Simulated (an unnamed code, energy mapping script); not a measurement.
# EuZn2Sb2: exchange couplings from total energies

Wanted: the magnetic order of EuZn2Sb2, its couplings and an estimate of its ordering temperature, by LDA+U (3.96 eV).

Calculated with the unnamed code; LDA with U = 3.96 eV on Eu f, ortho-atomic projectors; plane waves, U on orthogonalised atomic orbitals unless named otherwise, collinear spin, no spin–orbit coupling.

## 1. Set-up

It takes space group P-3m1 (No. 164, trigonal). Conventional cell: a = 4.511 Å, b = 4.511 Å, c = 7.523 Å, α = 90.00°, β = 90.00°, γ = 120.00°. Nearest to Eu lie 6 Sb at 3.29 Å. Nearest to Zn lie 4 Sb at 2.70 to 2.79 Å. Nearest to Sb lie 4 Zn at 2.70 to 2.79 Å and 3 Eu at 3.29 Å. Farther neighbours are not listed.

Coordinates:

```cif
data_structure
_symmetry_space_group_name_H-M 'P 1'
_symmetry_Int_Tables_number 1
_cell_length_a 4.5109
_cell_length_b 4.5109
_cell_length_c 7.5225
_cell_angle_alpha 90.000
_cell_angle_beta 90.000
_cell_angle_gamma 120.000
_cell_volume 132.56
loop_
_atom_site_label
_atom_site_type_symbol
_atom_site_fract_x
_atom_site_fract_y
_atom_site_fract_z
_atom_site_occupancy
Eu1 Eu 0.00000 0.00000 0.00000 1
Zn2 Zn 0.66667 0.33333 0.36150 1
Zn3 Zn 0.33333 0.66667 0.63850 1
Sb4 Sb 0.66667 0.33333 0.73257 1
Sb5 Sb 0.33333 0.66667 0.26743 1
```

The cell comes from a database of computed structures, and need not be the one that the compound takes in experiment.

The U corrects the self-interaction that lets semilocal functionals spread d and f electrons too far. Its value here is typed, not computed.

## 2. Seed run in the crystal's own cell

A corrected shell can settle in several orbital fillings. One parallel run, with an occupation width a fifth wider than the orders use, therefore is to supply the occupation matrices. All orders start from them.

File input.yaml:

```yaml
crystal:
  lattice:
    - [4.510865259, 0.0, 0.0]
    - [-2.25543263, 3.906523907, 0.0]
    - [0.0, 0.0, 7.52254615]
  atoms:
    - { symbol: Eu, position: [0.0, 0.0, 0.0], spin: 7.0 }
    - { symbol: Zn, position: [0.666666667, 0.333333333, 0.36150299] }
    - { symbol: Zn, position: [0.333333333, 0.666666667, 0.63849701] }
    - { symbol: Sb, position: [0.666666667, 0.333333333, 0.73257433] }
    - { symbol: Sb, position: [0.333333333, 0.666666667, 0.26742567] }
magnetization:
  spin_polarized: true
kpoints:
  mp_grid: { grid: [7, 7, 4] }
hamiltonian:
  xc: lda
  hubbard:
    sites: [{ species: Eu, l: f, u_eff: 3.96 }]
    projectors: ortho-atomic
scf:
  occupations: { method: fermi_dirac, width: 0.12 }
output:
  eigenvalues: true
```

Command:

```console
$ dft run input.yaml --threads 4 --pin off --max-ram 8192MiB --backend cpu --events-out ev --progress --plain --runs-dir out
```

Numbers of over 12 decimals in the logs are rounded to 6 here.

Log:

```text
Engine: dft, x86_64-unknown-linux-gnu
Pseudopotentials: kind: paw
Pseudopotential: Eu, paw, valence charge 17, recommended cutoff 420 eV (normal), Eu.paw
Pseudopotential: Zn, paw, valence charge 12, recommended cutoff 420 eV (normal), Zn.paw
Pseudopotential: Sb, paw, valence charge 15, recommended cutoff 420 eV (normal), Sb.paw
Functional definition: SPW92
  exchange = slater_x
  correlation = pw_c
Crystal: 5 atoms, lattice volume = 132.561 Å³
Basis set: ecut = 420 eV, 2575 PW (Γ)
Bands: 49, of which v1, the nominal top of the filled ones, is band 36 counted from 1 (35 counted from 0)
Symmetry: 12 space group operations
Space group: P-3m1 (ITA 164), of the structure as read, at distance tolerance 5.1e-5 Å
Magnetic group: BNS 164.85 (UNI 1315), of the structure as read, at distance tolerance 5.1e-5 Å
k-points: 28 of 196
Non-local potential: Eu, projectors of the file, l = 0: 3, l = 1: 2, l = 2: 2, l = 3: 3
Non-local potential: Zn, projectors of the file, l = 0: 2, l = 1: 2, l = 2: 3, l = 3: 1
Non-local potential: Sb, projectors of the file, l = 0: 2, l = 1: 2, l = 2: 2, l = 3: 2
PAW form: soft (Blöchl's): semilocal exchange-correlation on the pseudo side does not see the compensation charge
PAW frozen core: Eu, regenerated for the run's functional, and the local potential with it (the file was generated under x = pbe(κ = 0.804, μ = 0.219515), c = pbe(β = 0.066725))
PAW frozen core: Zn, regenerated for the run's functional, and the local potential with it (the file was generated under x = pbe(κ = 0.804, μ = 0.219515), c = pbe(β = 0.066725))
PAW frozen core: Sb, regenerated for the run's functional, and the local potential with it (the file was generated under x = pbe(κ = 0.804, μ = 0.219515), c = pbe(β = 0.066725))
PAW one-centre angular grid: Eu, 590 points (default); XC on 64 Gauss nodes
PAW one-centre angular grid: Zn, 590 points (default); XC on 64 Gauss nodes
PAW one-centre angular grid: Sb, 590 points (default); XC on 64 Gauss nodes
Initial density: superposition of atomic densities (chi_scale 0.1, normalization cell, long waves kept (reshape's long-wave potential 0.08 eV rms))
Initial wavefunctions: pseudopotential atomic-orbital guess
Functional: x = slater, c = lda
SCF iter   1: F=—  HF=-27730.759283 eV  |F-HF|=—  |Δ(HF+E_count)|=         —  Δρ=3.54e-2 (↑3.54e-2 ↓2.28e-2)  dr2=2.48e0  dr2_m=5.10e-1  M=6.924 μB ∫|m|=7.074 μB  β_m=0.30  ethr=3.10e-3  ⟨swp⟩=6.5  Hψ=12054  notcnv=0  defer=13
preconditioner: auto → Kerker (q_TF=auto, 2.459 Å⁻¹)  [metal: Δε(μ)=0.029 eV  Ē_g=10.911 eV  σ=0.120 eV  W_gap=0.06  n_scr=34 (ndim 8)  ℏωp=22.6 eV  f_vac=0.016  D(μ)=0.66/eV (n_scr^D=2)]
[...]
SCF iter   3: F=—  HF=-27731.869366 eV  |F-HF|=—  |Δ(HF+E_count)|=   1.24e-5  Δρ=4.98e-5 (↑4.98e-5 ↓4.74e-5)  dr2=1.35e-4  dr2_m=4.86e-8  M=6.990 μB ∫|m|=7.164 μB  β_m=0.65  ethr=5.30e-8  ⟨swp⟩=1.0  Hψ=2746  notcnv=0
SCF iter   4: F=—  HF=-27731.869346 eV  |F-HF|=—  |Δ(HF+E_count)|=   1.97e-5  Δρ=5.69e-5 (↑5.69e-5 ↓3.59e-5)  dr2=2.51e-5  dr2_m=5.58e-7  M=6.990 μB ∫|m|=7.164 μB  β_m=0.53  ethr=5.30e-8  ⟨swp⟩=2.0  Hψ=3848  notcnv=0
SCF iter   5: F=—  HF=-27731.869340 eV  |F-HF|=—  |Δ(HF+E_count)|=   6.16e-6  Δρ=1.42e-5 (↑1.42e-5 ↓1.30e-5)  dr2=2.18e-6  dr2_m=2.54e-8  M=6.990 μB ∫|m|=7.165 μB  β_m=0.76  ethr=3.54e-8  ⟨swp⟩=2.0  Hψ=3787  notcnv=0
SCF iter   6: F=—  HF=-27731.869340 eV  |F-HF|=—  |Δ(HF+E_count)|=   4.49e-7  Δρ=4.85e-6 (↑4.85e-6 ↓4.64e-6)  dr2=3.75e-7  dr2_m=4.76e-10  M=6.990 μB ∫|m|=7.165 μB  β_m=0.88  ethr=3.07e-9  ⟨swp⟩=2.5  Hψ=4082  notcnv=0
SCF iter   7: F=-27731.869340 eV  HF=-27731.869340 eV  |F-HF|=9.06e-9  |Δ(HF+E_count)|=   4.86e-8  Δρ=3.17e-6 (↑3.17e-6 ↓2.06e-6)  dr2=5.54e-8  dr2_m=1.90e-9  M=6.990 μB ∫|m|=7.165 μB  ethr=1.41e-10  ⟨swp⟩=2.8  Hψ=8723  notcnv=0
SCF 1 converged in 7 iterations: F = -27731.869340 eV  dr2 = 5.54e-8
[...]
SCF converged after 16 iterations (9 of them in the search for the orbital order of the open f shells)
Magnetization: 6.9901 μB (38.9951 up, 32.0049 down)
Absolute magnetization: 7.1666 μB (∫|ρ↑−ρ↓|, with the PAW one-centre terms)
Spin contamination: 0.0420 ħ² per cell (⟨S²⟩ above its minimum at these occupations)
Per-site moments (μB) at R_I (Å): [(6.917729, 1.357474), (-0.00682378, 1.113252), (-0.00682378, 1.113252), (-0.020148, 1.113252), (-0.020148, 1.113252)]
Free energy (F): -27731.869340 eV
Harris-Foulkes:  -27731.869340 eV  (|F-HF|=9.06e-9)
Internal energy: -27731.842758 eV  (E = F + TS)
E sigma→0 (E₀):  -27731.856049 eV
Entropy (-TS):   -0.026582 eV (-5.316 meV/atom)
Fermi energy:    9.301033 eV
--- Per-component energies (eV) ---
  E_band       = -325.897420
  E_kinetic    = 1031.083818
  E_local      = -8886.865164  (includes V_loc(G=0)·N_el)
  E_nonlocal   = 2453.408344
  E_hartree    = 3807.648896
  E_xc         = -721.368907
  E_vxc        = -502.902059  (∫ρ·V_xc dr)
  E_hubbard    = 0.129020  (on-site DFT+U / exact-exchange correction)
  E_vhub       = -13.513255  (the Hubbard potential's part of the band-sum identity)
  E_paw        = -18560.052852  (= ΣΔE_a)
  E_vpaw       = -2022.418667  (= ΣTr[D̂ρ^β])
  E_aug_tail   = -0.000719  (compensation charges beyond the density's cutoff)
  E_ewald      = -6861.192012
  E_core_change = 5.366818  (= ΣΔE_core)
  E_smearing   = -0.026582  (= −TS)
  E_closure    = 0.000000  (closes the sum)
  Σ components = -27731.869340   (vs F -27731.869340, Δ=0.00e0)
--- Band table (eV; the first three rows and the last of 56) ---
  k-point 0 ↑: bands = [... 32 lower, 8.0005, 8.0497, 8.0497, 8.1103, 8.9443, 9.6375, 9.6375, 9.8124, ... 9 higher]
  k-point 1 ↑: bands = [... 32 lower, 8.0494, 8.1071, 8.1071, 8.1103, 8.5055, 8.9694, 9.2558, 9.2558, ... 9 higher]
  k-point 2 ↑: bands = [... 32 lower, 8.0521, 8.1103, 8.1370, 8.3902, 8.3902, 8.8164, 8.8164, 8.9243, ... 9 higher]
  k-point 27 ↓: bands = [... 32 lower, 10.8376, 10.9294, 12.6420, 13.1705, 13.1734, 13.7804, 13.9080, 14.6206, ... 9 higher]
Occupation matrices written to <dir>
```

Run time: 20 s. Hardware: 4 threads of Intel Xeon at 2.70GHz, shared host; peak memory 0.69 GiB.

Reading the cycles: dr2 is the Hartree energy of the density residual (eV), the measure of convergence; HF is the Harris–Foulkes estimate of the energy, which meets the free energy F at convergence.

Read from the output:

```
final state                       : ferromagnetic
electrons in the corrected shells : 6.955 e
largest moment                    : 6.918 μB
```

## 3. Parallel start in cell A (10 atoms)

Each cell gets its own parallel run on the same mesh, so that most of the mesh error cancels in the differences.

File input.yaml:

```yaml
crystal:
  lattice:
    - [-4.510865259, 0.0, 0.0]
    - [-1.0e-09, 7.813047814, 0.0]
    - [2.25543263, -3.906523907, -7.52254615]
  atoms:
    - { symbol: Eu, position: [0.0, 0.0, 0.0], spin: 7.0 }
    - { symbol: Eu, position: [0.5, 0.5, 0.0], spin: 7.0 }
    - { symbol: Zn, position: [0.319248504, 0.985915171, 0.63849701] }
    - { symbol: Zn, position: [0.819248505, 0.485915172, 0.63849701] }
    - { symbol: Zn, position: [0.680751495, 0.014084828, 0.36150299] }
    - { symbol: Zn, position: [0.180751495, 0.514084828, 0.36150299] }
    - { symbol: Sb, position: [0.133712834, 0.800379501, 0.26742567] }
    - { symbol: Sb, position: [0.633712835, 0.300379502, 0.26742567] }
    - { symbol: Sb, position: [0.866287165, 0.199620498, 0.73257433] }
    - { symbol: Sb, position: [0.366287165, 0.699620498, 0.73257433] }
magnetization:
  spin_polarized: true
kpoints:
  mp_grid: { grid: [6, 4, 6] }
hamiltonian:
  xc: lda
  hubbard:
    sites:
      - { species: Eu, l: f, u_eff: 3.96 }
      - { site: 0, l: f, u_eff: 3.96, starting_ns: [{ spin: up, occupation_matrix: eu1_major }, { spin: down, occupation_matrix: eu1_minor }] }
      - { site: 1, l: f, u_eff: 3.96, starting_ns: [{ spin: up, occupation_matrix: eu1_major }, { spin: down, occupation_matrix: eu1_minor }] }
    projectors: ortho-atomic
    occupation_matrices:
      eu1_major:
        matrix:
          - [0.994, 0.0, 0.0, 0.0, 0.0, 0.0, 0.002]
          - [0.0, 0.992, 0.0, 0.0, -0.003, 0.0, 0.0]
          - [0.0, 0.0, 0.992, -0.003, 0.0, 0.0, 0.0]
          - [0.0, 0.0, -0.003, 0.991, 0.0, 0.0, 0.0]
          - [0.0, -0.003, 0.0, 0.0, 0.991, 0.0, 0.0]
          - [0.0, 0.0, 0.0, 0.0, 0.0, 0.995, 0.0]
          - [0.002, 0.0, 0.0, 0.0, 0.0, 0.0, 0.991]
      eu1_minor:
        matrix:
          - [0.002, 0.0, 0.0, 0.0, 0.0, 0.0, -0.001]
          - [0.0, 0.001, 0.0, 0.0, 0.0, 0.0, 0.0]
          - [0.0, 0.0, 0.001, 0.0, 0.0, 0.0, 0.0]
          - [0.0, 0.0, 0.0, 0.002, 0.0, 0.0, 0.0]
          - [0.0, 0.0, 0.0, 0.0, 0.002, 0.0, 0.0]
          - [0.0, 0.0, 0.0, 0.0, 0.0, 0.001, 0.0]
          - [-0.001, 0.0, 0.0, 0.0, 0.0, 0.0, 0.002]
scf:
  occupations: { method: fermi_dirac, width: 0.1 }
output:
  eigenvalues: true
```

Log:

```text
[...]
Crystal: 10 atoms, lattice volume = 265.122 Å³
Basis set: ecut = 420 eV, 5163 PW (Γ)
Bands: 94, of which v1, the nominal top of the filled ones, is band 71 counted from 1 (70 counted from 0)
Symmetry: 8 space group operations
[...]
k-points: 47 of 144
[...]
Starting moments: Σ|m| = 14 μB on 2 of 10 sites
[...]
SCF iter   1: F=—  HF=-55462.793748 eV  |F-HF|=—  |Δ(HF+E_count)|=         —  Δρ=1.82e-1 (↑1.82e-1 ↓1.34e-1)  dr2=1.45e1  dr2_m=6.00e1  M=14.130 μB ∫|m|=15.147 μB  β_m=1.00  ethr=3.10e-3  ⟨swp⟩=6.4  Hψ=37682  notcnv=0
[...]
SCF iter  12: F=—  HF=-55463.723892 eV  |F-HF|=—  |Δ(HF+E_count)|=   1.20e-2  Δρ=1.88e-4 (↑1.88e-4 ↓8.92e-5)  dr2=1.00e-4  dr2_m=2.65e-5  M=13.976 μB ∫|m|=14.336 μB  β_m=0.30  ethr=1.05e-7  ⟨swp⟩=2.8  Hψ=15114  notcnv=0  defer=768
[...]
spin-set hold released at iteration 12 (settled: charge residual and site-moment steps within their bounds): the magnetisation degrees of freedom join the quasi-Newton model from the next iteration; the mixer history was flushed
SCF iter  13: F=—  HF=-55463.729738 eV  |F-HF|=—  |Δ(HF+E_count)|=   5.85e-3  Δρ=8.12e-5 (↑7.06e-5 ↓8.12e-5)  dr2=2.86e-5  dr2_m=4.74e-6  M=13.976 μB ∫|m|=14.335 μB  β_m=0.62  ethr=7.08e-8  ⟨swp⟩=2.0  Hψ=14577  notcnv=0  defer=768
[...]
SCF iter  19: F=-55463.735729 eV  HF=-55463.735729 eV  |F-HF|=1.23e-8  |Δ(HF+E_count)|=   4.59e-8  Δρ=7.48e-7 (↑7.48e-7 ↓7.04e-7)  dr2=2.00e-8  dr2_m=2.76e-10  M=13.975 μB ∫|m|=14.333 μB  ethr=7.04e-11  ⟨swp⟩=1.4  Hψ=19856  notcnv=0
SCF 1 converged in 19 iterations: F = -55463.735729 eV  dr2 = 2.00e-8
[...]
SCF converged after 19 iterations
Magnetization: 13.9755 μB (77.9877 up, 64.0123 down)
Absolute magnetization: 14.3364 μB (∫|ρ↑−ρ↓|, with the PAW one-centre terms)
[...]
Per-site moments (μB) at R_I (Å): [(6.918209, 1.357474), (6.918209, 1.357474), (-0.0069671, 1.113252), (-0.0069671, 1.113252), (-0.0069671, 1.113252), (-0.0069671, 1.113252), (-0.020606, 1.113252), (-0.020606, 1.113252), (-0.020606, 1.113252), (-0.020606, 1.113252)]
Free energy (F): -55463.735729 eV
[...]
Internal energy: -55463.705226 eV  (E = F + TS)
E sigma→0 (E₀):  -55463.720477 eV
Entropy (-TS):   -0.030503 eV (-3.050 meV/atom)
Fermi energy:    9.307716 eV
[...]
--- Specified on-site occupations, and those of the state reported ---
  electrons in the specified blocks: 13.9140 specified, 13.9118 found
  site 0 (l=f) ↓: largest change of an orbital's occupation 0.0009; electrons 0.0110 specified, 0.0104 found; spectral distance 0.0011
[...]
site 1 (l=f) ↑: largest change of an orbital's occupation 0.0006; electrons 6.9460 specified, 6.9455 found; spectral distance 0.0008
[...]
--- Band table (eV; the first three rows and the last of 94) ---
  k-point 0 ↑: bands = [... 67 lower, 8.0540, 8.0542, 8.0722, 8.0743, 8.0929, 8.1151, 8.6093, 8.7318, ... 19 higher]
  k-point 1 ↑: bands = [... 67 lower, 8.0559, 8.0560, 8.0714, 8.0744, 8.0914, 8.1151, 8.4034, 8.5138, ... 19 higher]
  k-point 2 ↑: bands = [... 67 lower, 8.0638, 8.0745, 8.0829, 8.1151, 8.1533, 8.2188, 8.2193, 8.2592, ... 19 higher]
  k-point 46 ↓: bands = [... 67 lower, 11.0106, 11.3350, 11.5419, 11.9810, 12.8384, 13.0874, 13.5779, 14.0754, ... 19 higher]
Occupation matrices written to <dir>
```

It took 83 s on 4 threads; peak memory 2.3 GiB; 5.1 min of CPU time.

Spin moment in the sphere by atom:

```csv
atom,spin moment in the sphere (μB)
Eu1,6.92
Eu2,6.92
Zn3,-0.01
Zn4,-0.01
Zn5,-0.01
Zn6,-0.01
Sb7,-0.02
Sb8,-0.02
Sb9,-0.02
Sb10,-0.02
```

The run ends ferromagnetic.

## 4. Compensated +− start in cell A (10 atoms)

This order reverses 4 of the 6 neighbours at 4.51 Å, counted for an average magnetic atom.

Edit input.yaml of step 3 so:

```diff
@@ -7,3 +7,3 @@
     - { symbol: Eu, position: [0.0, 0.0, 0.0], spin: 7.0 }
-    - { symbol: Eu, position: [0.5, 0.5, 0.0], spin: 7.0 }
+    - { symbol: Eu, position: [0.5, 0.5, 0.0], spin: -7.0 }
     - { symbol: Zn, position: [0.319248504, 0.985915171, 0.63849701] }
@@ -26,3 +26,3 @@
       - { site: 0, l: f, u_eff: 3.96, starting_ns: [{ spin: up, occupation_matrix: eu1_major }, { spin: down, occupation_matrix: eu1_minor }] }
-      - { site: 1, l: f, u_eff: 3.96, starting_ns: [{ spin: up, occupation_matrix: eu1_major }, { spin: down, occupation_matrix: eu1_minor }] }
+      - { site: 1, l: f, u_eff: 3.96, starting_ns: [{ spin: up, occupation_matrix: eu1_minor }, { spin: down, occupation_matrix: eu1_major }] }
     projectors: ortho-atomic
```

Log:

```text
[...]
Crystal: 10 atoms, lattice volume = 265.122 Å³
Basis set: ecut = 420 eV, 5163 PW (Γ)
Bands: 94, of which v1, the nominal top of the filled ones, is band 71 counted from 1 (70 counted from 0)
Symmetry: 4 space group operations
[...]
k-points: 47 of 144
[...]
Starting moments: Σ|m| = 14 μB on 2 of 10 sites
Starting magnetic order: antiferromagnet; a translation exchanges its spin sublattices: spin-degenerate at every k-point
[...]
WARN: the translation (0.5, 0.5, 0) carries every atom to within crystal.symmetry.tolerance of an atom of its element with the starting moment reversed, but both spin channels are solved: site 4 translated lies 5.00e-10 (fractional; 3.91e-9 Å) from site 5 (counted from 0 in this solve's list of atoms, which can differ from the deck's where the deck declares a space group, asks for a supercell or sets defects), and on [...]
SCF iter   1: F=—  HF=-55462.890331 eV  |F-HF|=—  |Δ(HF+E_count)|=         —  Δρ=1.60e-1 (↑1.60e-1 ↓1.60e-1)  dr2=1.45e1  dr2_m=6.01e1  M=-0.000 μB ∫|m|=14.943 μB  β_m=1.00  ethr=3.10e-3  ⟨swp⟩=6.3  Hψ=38580  notcnv=0  defer=8
[...]
SCF iter  19: F=-55463.729373 eV  HF=-55463.729373 eV  |F-HF|=2.94e-8  |Δ(HF+E_count)|=   2.47e-8  Δρ=1.39e-6 (↑1.39e-6 ↓1.39e-6)  dr2=3.66e-8  dr2_m=1.00e-10  M=0.000 μB ∫|m|=14.248 μB  ethr=7.04e-11  ⟨swp⟩=3.1  Hψ=17535  notcnv=0
SCF 1 converged in 19 iterations: F = -55463.729373 eV  dr2 = 3.66e-8
[...]
SCF converged after 19 iterations
Magnetization: 0.0000 μB (71.0000 up, 71.0000 down)
Absolute magnetization: 14.2518 μB (∫|ρ↑−ρ↓|, with the PAW one-centre terms)
[...]
Per-site moments (μB) at R_I (Å): [(6.919687, 1.357474), (-6.919687, 1.357474), (0.00291482, 1.113252), (-0.00291482, 1.113252), (0.00291482, 1.113252), (-0.00291482, 1.113252), (0.00700396, 1.113252), (-0.00700397, 1.113252), (0.00700396, 1.113252), (-0.00700397, 1.113252)]
Free energy (F): -55463.729373 eV
[...]
Internal energy: -55463.698385 eV  (E = F + TS)
E sigma→0 (E₀):  -55463.713879 eV
Entropy (-TS):   -0.030988 eV (-3.099 meV/atom)
Fermi energy:    9.316498 eV
[...]
--- Specified on-site occupations, and those of the state reported ---
  electrons in the specified blocks: 13.9140 specified, 13.9153 found
[...]
--- Band table (eV; the first three rows and the last of 94) ---
  k-point 0 ↑: bands = [... 67 lower, 8.6168, 8.9181, 9.5122, 9.5193, 9.6744, 9.8890, 10.2739, 10.2922, ... 19 higher]
  k-point 1 ↑: bands = [... 67 lower, 8.3939, 8.8336, 8.9773, 9.3337, 9.3395, 9.7242, 10.6632, 10.6862, ... 19 higher]
  k-point 2 ↑: bands = [... 67 lower, 8.2635, 8.2812, 8.9319, 8.9669, 8.9711, 9.4705, 10.6931, 11.1497, ... 19 higher]
  k-point 46 ↓: bands = [... 67 lower, 8.1330, 8.2256, 8.3394, 8.3929, 9.4669, 9.7327, 10.6813, 10.9394, ... 19 higher]
Occupation matrices written to <dir>
```

Elapsed: 87 s, on 4 threads; peak memory 2.3 GiB.

Spin moment in the sphere by atom:

```csv
atom,spin moment in the sphere (μB)
Eu1,6.92
Eu2,-6.92
Zn3,0.00
Zn4,0.00
Zn5,0.00
Zn6,0.00
Sb7,0.01
Sb8,-0.01
Sb9,0.01
Sb10,-0.01
```

The run ends antiferromagnetic, 3.30 meV a magnetic atom above the parallel order of its cell (energies taken at zero occupation width, not the printed F).

(Continued in part 2 of 2.)

[Logs and program files are shortened in this print: banners, set-up blocks, solver, clock and traceback lines can be left out without a mark of their own.]

[Logs are printed without paths, hosts, clocks, repeated set-up lines and the standing remarks that a program may print on its own settings, such as how far it seeks lower states.]

[Hosts, paths, dates, database ids (printed as entryN), source tags and the programs' standing remarks are cut or masked in the printed files.]

[Where a cell is said to come from a database of computed structures, the database is the Materials Project.]
